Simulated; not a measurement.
**Simulated STM of Cu(100)-(2x1)-O, hollow site**

Aim: Tersoff-Hamann images and vacuum spectra of Cu(100)-(2x1)-O, hollow site.

Main program and level: unnamed code; plane-wave DFT, PBEsol, built-in PAW, in the first sound run; inputs show where later runs differ.

This is a report of a sequence of runs, with most program output left out.

### Step 1. Set-up

The cell holds 9 atoms: 8 Cu and 1 O. Its edges and angles: a = 5.105 Å, b = 2.553 Å, c = 23.320 Å, α = 90.0°, β = 90.0°, γ = 90.0°. Vacuum lies along c.

### Step 2. Relaxation

The structure is relaxed first, because levels and dipoles at a surface follow the positions of the outer atoms.

input.yaml reads:

```yaml
crystal:
  lattice:
    - [5.1053109602, 0.0, 0.0]
    - [0.0, 2.5526554801, 0.0]
    - [0.0, 0.0, 23.3200917081]
  atoms:
    - { symbol: Cu, position: [0.25, 0.5, 0.3644925632] }
    - { symbol: Cu, position: [0.75, 0.5, 0.3644925632] }
    - { symbol: Cu, position: [0.0, 0.0, 0.441893631] }
    - { symbol: Cu, position: [0.5, 0.0, 0.441893631] }
    - { symbol: Cu, position: [0.25, 0.5, 0.5192946988] }
    - { symbol: Cu, position: [0.75, 0.5, 0.5192946988] }
    - { symbol: Cu, position: [0.0, 0.0, 0.5966957666] }
    - { symbol: Cu, position: [0.5, 0.0, 0.5966957666] }
    - { symbol: O, position: [0.25, 0.5, 0.6355074368] }
kpoints:
  mp_grid: { grid: [6, 11, 1] }
hamiltonian:
  xc: pbesol
scf:
  occupations: { method: fermi_dirac, width: 0.1 }
  convergence: { dr2_threshold: 1.0e-08 }
efield:
  axis: 3
  dipole_correction: true
  ramp_position: 0.97
  ramp_width: 0.06
relax:
  f_tol: 0.015
  max_steps: 90
  constraints: [{ sites: [0, 1, 2, 3] }]
output:
  write_potential: true
  write_density: true
  volumetric_format: npy
```

Launch:

```sh
$ dft run input.yaml --threads 4 --pin off --max-ram 6144MiB --backend cpu --events-out ev --progress --plain --runs-dir out
```

Elapsed: 68 s, on 4 threads of Intel Xeon at 2.60GHz (Ice Lake), shared host; peak memory 1.2 GiB; 4.3 min of CPU time.

This run has no spin polarisation, although Cu can carry a moment.

The steps of the relaxation:

| step | energy less that of the first step (eV) | largest force component (eV/Å) |
| --- | --- | --- |
| 1 | 0.0000 | 1.0127 |
| 2 | -0.0702 | 0.7212 |
| 3 | -0.1363 | 0.0643 |
| 4 | -0.1391 | 0.0317 |
| 5 | -0.1393 | 0.0130 |

The run keeps the 4 symmetry operations that it works with, so distortions that break them were not tested.

The atoms that moved most (Å):

| atom | dx | dy | dz | length |
| --- | --- | --- | --- | --- |
| O9 | 0.000 | 0.000 | -0.290 | 0.290 |
| Cu5 | 0.000 | 0.000 | -0.101 | 0.101 |
| Cu8 | 0.044 | 0.000 | -0.062 | 0.077 |
| Cu7 | -0.044 | 0.000 | -0.062 | 0.077 |
| Cu6 | 0.000 | 0.000 | -0.012 | 0.012 |

The relaxed structure:

```cif
data_structure
_symmetry_space_group_name_H-M 'P 1'
_symmetry_Int_Tables_number 1
_cell_length_a 5.1053
_cell_length_b 2.5527
_cell_length_c 23.3201
_cell_angle_alpha 90.000
_cell_angle_beta 90.000
_cell_angle_gamma 90.000
_cell_volume 303.91
loop_
_atom_site_label
_atom_site_type_symbol
_atom_site_fract_x
_atom_site_fract_y
_atom_site_fract_z
_atom_site_occupancy
Cu1 Cu 0.25000 0.50000 0.36449 1
Cu2 Cu 0.75000 0.50000 0.36449 1
Cu3 Cu 0.00000 0.00000 0.44189 1
Cu4 Cu 0.50000 0.00000 0.44189 1
Cu5 Cu 0.25000 0.50000 0.51495 1
Cu6 Cu 0.75000 0.50000 0.51878 1
Cu7 Cu 0.99135 0.00000 0.59402 1
Cu8 Cu 0.50865 0.00000 0.59402 1
O9 O 0.25000 0.50000 0.62307 1
```

This step gave:

* energy at zero smearing: -53266.9570 eV
* work function, upper face: 5.671 eV
* work function, lower face: 4.636 eV
* dipole along the normal: -0.07450 e·Å
* step between the vacuum levels: 1.034 eV

The relaxation took 5 steps and lowered the energy by 0.14 eV; the largest force on the free atoms ends at 0.013 eV/Å.

The work function of the upper face is 5.67 eV.

### Step 3. Images and spectra

This step: plane-wave DFT, PBEsol, built-in PAW; Tersoff-Hamann images.

In the Tersoff-Hamann model the current follows the density of the states between the Fermi level and the bias, at the tip's place. That density is a faint tail, so the mesh is dense, empty bands are added and converged tightly, and narrow windows give the spectrum.

input.yaml reads:

```yaml
crystal:
  lattice:
    - [5.1053109602, 0.0, 0.0]
    - [0.0, 2.5526554801, 0.0]
    - [0.0, 0.0, 23.3200917081]
  atoms:
    - { symbol: Cu, position: [0.25, 0.5, 0.3644925632] }
    - { symbol: Cu, position: [0.75, 0.5, 0.3644925632] }
    - { symbol: Cu, position: [0.0, 0.0, 0.441893631] }
    - { symbol: Cu, position: [0.5, 0.0, 0.441893631] }
    - { symbol: Cu, position: [0.25, 0.5, 0.5149516003] }
    - { symbol: Cu, position: [0.75, 0.5, 0.5187792917] }
    - { symbol: Cu, position: [-0.0086537476, 0.0, 0.5940166682] }
    - { symbol: Cu, position: [0.5086537476, 0.0, 0.5940166682] }
    - { symbol: O, position: [0.25, 0.5, 0.6230719821] }
kpoints:
  mp_grid: { grid: [12, 24, 1] }
hamiltonian:
  xc: pbesol
scf:
  occupations: { method: fermi_dirac, width: 0.05 }
  convergence: { dr2_threshold: 1.0e-09 }
  n_extra_bands: 20
efield:
  axis: 3
  dipole_correction: true
  ramp_position: 0.97
  ramp_width: 0.06
output:
  band_densities:
    - { e_range: [-0.05, 0] }
    - { e_range: [-0.4, 0] }
    - { e_range: [-1.2, 0] }
    - { e_range: [0, 0.05] }
    - { e_range: [0, 0.4] }
    - { e_range: [0, 1.2] }
    - { e_range: [-2.0, -1.8] }
    - { e_range: [-1.8, -1.6] }
    - { e_range: [-1.6, -1.4] }
    - { e_range: [-1.4, -1.2] }
    - { e_range: [-1.2, -1.0] }
    - { e_range: [-1.0, -0.8] }
    - { e_range: [-0.8, -0.6] }
    - { e_range: [-0.6, -0.4] }
    - { e_range: [-0.4, -0.2] }
    - { e_range: [-0.2, 0.0] }
    - { e_range: [0.0, 0.2] }
    - { e_range: [0.2, 0.4] }
    - { e_range: [0.4, 0.6] }
    - { e_range: [0.6, 0.8] }
    - { e_range: [0.8, 1.0] }
    - { e_range: [1.0, 1.2] }
    - { e_range: [1.2, 1.4] }
    - { e_range: [1.4, 1.6] }
    - { e_range: [1.6, 1.8] }
    - { e_range: [1.8, 2.0] }
  band_residual_tolerance: 0.0001
  dos: { projected: true, e_range: [-5, 4] }
  write_potential: true
  write_density: true
  volumetric_format: npy
```

Run time: 84 s. Hardware: 4 threads; peak memory 2.9 GiB; 5.5 min of CPU time.

This step gave:

```yaml
energy_at_zero_smearing: -53266.9516 eV
work_function_upper_face: 5.675 eV
work_function_lower_face: 4.616 eV
dipole_along_the_normal: -0.07624 e·Å
decay_constant_at_minus_0p05_v: 1.269 Å⁻¹
decay_constant_at_minus_0p4_v: 1.326 Å⁻¹
decay_constant_at_minus_1p2_v: 1.374 Å⁻¹
decay_constant_at_plus_0p05_v: 1.348 Å⁻¹
decay_constant_at_plus_0p4_v: 1.305 Å⁻¹
decay_constant_at_plus_1p2_v: 1.286 Å⁻¹
step_between_the_vacuum_levels: 1.059 eV
```

Tip height over the top atom over a1 and a2. Constant current at the density 1.580e-07 e/Å^3, sample bias +0.05 V.

Ten even steps from '_' (2.89 Å) to '@' (3.72 Å):
```
##%%@@@@@@@@@@@@%%##++==::____::==++
##%%@@@@@@@@@@@@%%##++==::____::==++
##%%@@@@@@@@@@@@%%##++==::____::==++
##%%@@@@@@@@@@@@%%##++==..____..==++
##%%@@@@@@@@@@@@%%##++--..____..--++
##%%@@@@@@@@@@@@%%##++--..____..--++
##%%@@@@@@@@@@@@%%##++--..____..--++
##%%@@@@@@@@@@@@%%##++--..____..--++
##%%@@@@@@@@@@@@%%##++--..____..--++
##%%@@@@@@@@@@@@%%##++--..____..--++
##%%@@@@@@@@@@@@%%##++--..____..--++
##%%@@@@@@@@@@@@%%##++--..____..--++
##%%@@@@@@@@@@@@%%##++--..____..--++
##%%@@@@@@@@@@@@%%##++==..____..==++
##%%@@@@@@@@@@@@%%##++==::____::==++
##%%@@@@@@@@@@@@%%##++==::____::==++
##%%@@@@@@@@@@@@%%##++==::____::==++
##%%@@@@@@@@@@@@%%##++==::____::==++
```
Columns: a1 from 0 to 0.944; rows upwards: a2 from 0 to 0.944.

Tip height over the top atom over a1 and a2. Constant current at the density 1.442e-06 e/Å^3, sample bias +0.4 V.

Ten even steps from '_' (3.40 Å) to '@' (3.59 Å):
```
==**##%%@@@@%%##**==--..________..--
==**##%%@@@@%%##**==--..________..--
==**##%%@@@@%%##**==--..________..--
==**##%%@@@@%%##**==--..________..--
==**##@@@@@@@@##**==--..________..--
==**%%@@@@@@@@%%**==::..________..::
==**%%@@@@@@@@%%**==::..________..::
==**%%@@@@@@@@%%**==::..________..::
==**%%@@@@@@@@%%**==::..________..::
==**%%@@@@@@@@%%**==::..________..::
==**%%@@@@@@@@%%**==::..________..::
==**%%@@@@@@@@%%**==::..________..::
==**##@@@@@@@@##**==--..________..--
==**##%%@@@@%%##**==--..________..--
==**##%%@@@@%%##**==--..________..--
==**##%%@@@@%%##**==--..________..--
==**##%%@@@@%%##**==--..________..--
==**##%%@@@@%%##**==--..________..--
```
Columns: a1 from 0 to 0.944; rows upwards: a2 from 0 to 0.944.

Tip height over the top atom over a1 and a2. Constant current at the density 3.057e-07 e/Å^3, sample bias -0.05 V.

Ten even steps from '0' (3.37 Å) to '9' (3.60 Å):
```
578999987532100123
578999987532100123
578999987532100123
578999987532000023
578999987532000023
578999987532000023
578999987532000023
578999987532000023
578999987532000023
578999987532000023
578999987532000023
578999987532000023
578999987532000023
578999987532000023
578999987532100123
578999987532100123
578999987532100123
578999987532100123
```
Columns: a1 from 0 to 0.944; rows upwards: a2 from 0 to 0.944.

Tip height over the top atom over a1 and a2. Constant current at the density 6.206e-06 e/Å^3, sample bias -1.2 V.

Ten even steps from '_' (3.31 Å) to '@' (3.64 Å):
```
++**##%%@@@@%%##**++--::..____..::--
++**##%%@@@@%%##**++--::..____..::--
++**%%%%@@@@%%%%**++--::________::--
++**%%@@@@@@@@%%**++--::________::--
++##%%@@@@@@@@%%##++--::________::--
++##%%@@@@@@@@%%##++--::________::--
++##%%@@@@@@@@%%##++--::________::--
++##%%@@@@@@@@%%##++--::________::--
++##%%@@@@@@@@%%##++--::________::--
++##%%@@@@@@@@%%##++--::________::--
++##%%@@@@@@@@%%##++--::________::--
++##%%@@@@@@@@%%##++--::________::--
++##%%@@@@@@@@%%##++--::________::--
++**%%@@@@@@@@%%**++--::________::--
++**%%%%@@@@%%%%**++--::________::--
++**##%%@@@@%%##**++--::..____..::--
++**##%%@@@@%%##**++--::..____..::--
++**##%%@@@@%%##**++--::..____..::--
```
Columns: a1 from 0 to 0.944; rows upwards: a2 from 0 to 0.944.

Density over a1 and a2. Constant height 3.5 Å over the top atom, sample bias +0.05 V.

Ten even steps from '0' (0.37 × 1e-7 e/Å³) to '9' (2.88 × 1e-7 e/Å³):
```
467999976431000013
467999976431000013
467999976431000013
467999976431000013
468999986431000013
468999986431000013
468999986431000013
468999986421000012
468999986421000012
468999986421000012
468999986431000013
468999986431000013
468999986431000013
467999976431000013
467999976431000013
467999976431000013
467999976431000013
467999976431000013
```
Columns: a1 from 0 to 0.944; rows upwards: a2 from 0 to 0.944.

Local density of states 4 A over the top atom against energy, zero at the Fermi level; values in e/(Å³ eV):

| energy (eV) | mean over the cell | over O (atom 9) | over Cu (atom 7) |
| --- | --- | --- | --- |
| -1.90 | 3.8e-7 | 3.0e-7 | 3.9e-7 |
| -1.70 | 3.3e-7 | 3.2e-7 | 3.5e-7 |
| -1.50 | 3.3e-7 | 3.7e-7 | 3.2e-7 |
| -1.30 | 6.2e-7 | 8.6e-7 | 5.9e-7 |
| -1.10 | 2.8e-7 | 4.6e-7 | 2.6e-7 |
| -0.90 | 3.7e-7 | 5.3e-7 | 3.7e-7 |
| -0.70 | 9.2e-7 | 1.5e-6 | 8.3e-7 |
| -0.50 | 2.2e-6 | 3.2e-6 | 2.1e-6 |
| -0.30 | 2.5e-6 | 3.3e-6 | 2.5e-6 |
| -0.10 | 1.6e-6 | 2.1e-6 | 1.6e-6 |
| -0.03 | 1.7e-6 | 2.1e-6 | 1.7e-6 |
| 0.03 | 8.2e-7 | 1.5e-6 | 8.1e-7 |
| 0.10 | 1.4e-6 | 1.7e-6 | 1.4e-6 |
| 0.30 | 5.8e-7 | 7.1e-7 | 5.6e-7 |
| 0.50 | 9.4e-7 | 8.1e-7 | 8.9e-7 |
| 0.70 | 6.1e-7 | 2.1e-7 | 5.6e-7 |
| 0.90 | 1.6e-6 | 2.1e-6 | 1.5e-6 |
| 1.10 | 1.1e-6 | 1.0e-6 | 9.9e-7 |
| 1.30 | 1.5e-6 | 1.4e-6 | 1.4e-6 |
| 1.50 | 9.6e-7 | 9.9e-7 | 9.3e-7 |
| 1.70 | 5.1e-6 | 4.1e-6 | 5.1e-6 |
| 1.90 | 5.2e-6 | 2.6e-6 | 5.1e-6 |

States from -0.05 to 0 eV. Planar mean of the window's density against height over the top atom:

| height over the top atom (Å) | planar mean of the window's density (e/Å³) |
| --- | --- |
| 1.50 | 4.5e-5 |
| 1.75 | 2.4e-5 |
| 2.00 | 1.3e-5 |
| 2.25 | 6.9e-6 |
| 2.50 | 3.7e-6 |
| 2.75 | 2.0e-6 |
| 3.00 | 1.1e-6 |
| 3.25 | 5.7e-7 |
| 3.50 | 3.1e-7 |
| 3.75 | 1.6e-7 |
| 4.00 | 8.6e-8 |
| 4.25 | 4.6e-8 |
| 4.50 | 2.4e-8 |
| 4.75 | 1.3e-8 |
| 5.00 | 6.7e-9 |
| 5.25 | 3.6e-9 |
| 5.50 | 1.9e-9 |
| 5.75 | 1.0e-9 |
| 6.00 | 5.3e-10 |
| 6.25 | 2.8e-10 |
| 6.50 | 1.5e-10 |
| 6.75 | 8.0e-11 |
| 7.00 | 4.3e-11 |

Projected DOS per atom over height of the atomic layer and energy from the Fermi level. Layers: Cu2 Cu2 Cu2 Cu2 O from below.

Values in states/eV, 22 rows by 5 columns, each cell a mean:
```
0.26 0.15 0.13 0.12 0.07
0.22 0.09 0.13 0.13 0.09
0.08 0.08 0.12 0.09 0.09
0.09 0.10 0.13 0.13 0.11
0.12 0.13 0.12 0.14 0.09
0.14 0.15 0.14 0.15 0.10
0.16 0.18 0.15 0.15 0.13
0.20 0.22 0.19 0.19 0.17
0.21 0.22 0.19 0.26 0.34
0.23 0.21 0.18 0.42 0.64
0.32 0.25 0.24 0.68 0.79
0.39 0.35 0.34 0.99 0.99
0.96 0.57 0.78 1.12 0.70
5.54 3.82 3.78 2.91 0.51
5.15 2.87 3.53 3.73 0.37
4.54 2.57 2.57 3.86 0.40
3.37 3.68 3.47 3.08 0.24
1.98 2.68 2.33 1.88 0.33
1.52 2.20 2.52 2.17 0.36
0.99 3.01 2.65 1.07 0.39
0.57 1.67 1.34 0.67 0.73
0.45 1.00 0.84 0.55 0.81
```
Columns: height of the atomic layer (Å) from 8.5 to 14.5 (not evenly spaced); rows upwards: energy from the Fermi level (eV) from -4.97 to 3.92.

Band density in the ca plane at fractional y = 0.500, with atoms of Cu and O within 0.2 Å of it.

Values in units of 1e-2 Å⁻³, 8 rows by 16 columns, each cell a mean:
```
0.0 0.1 0.2 0.1 0.0 0.1 0.1 0.0 0.0 0.0 0.0 0.0 0.0 0.0 0.0 0.0
0.0 0.1 0.9 0.0 0.1 0.4 0.5 0.0 0.0 0.0 0.0 0.0 0.0 0.0 0.0 0.0
0.0 0.1 0.6 0.0 0.0 0.2 0.3 0.0 0.0 0.0 0.0 0.0 0.0 0.0 0.0 0.0
0.0 0.1 0.2 0.1 0.0 0.1 0.1 0.0 0.0 0.0 0.0 0.0 0.0 0.0 0.0 0.0
0.0 0.1 0.2 0.1 0.0 0.1 0.1 0.0 0.1 0.0 0.0 0.0 0.0 0.0 0.0 0.0
0.0 0.1 0.8 0.0 0.0 0.6 0.4 0.2 1.7 0.1 0.0 0.0 0.0 0.0 0.0 0.0
0.0 0.1 0.5 0.0 0.0 0.3 0.2 0.1 1.0 0.1 0.0 0.0 0.0 0.0 0.0 0.0
0.0 0.1 0.2 0.1 0.0 0.1 0.1 0.0 0.0 0.0 0.0 0.0 0.0 0.0 0.0 0.0
```
Columns run along c (16.0 Å, from fractional 0.27 to 0.95 of the cell), rows up along a (5.1 Å). Atoms in or near the plane, at fractional coordinates: Cu at (0.36, 0.25), Cu at (0.36, 0.75), Cu at (0.51, 0.25), Cu at (0.52, 0.75), O at (0.62, 0.25).

(Continued in part 2 of 2.)

[Logs are printed without paths, hosts, clocks, repeated set-up lines and the standing remarks that a program may print on its own settings, such as how far it seeks lower states.]

[Hosts, paths, dates, database ids (printed as entryN), source tags and the programs' standing remarks are cut or masked in the printed files.]
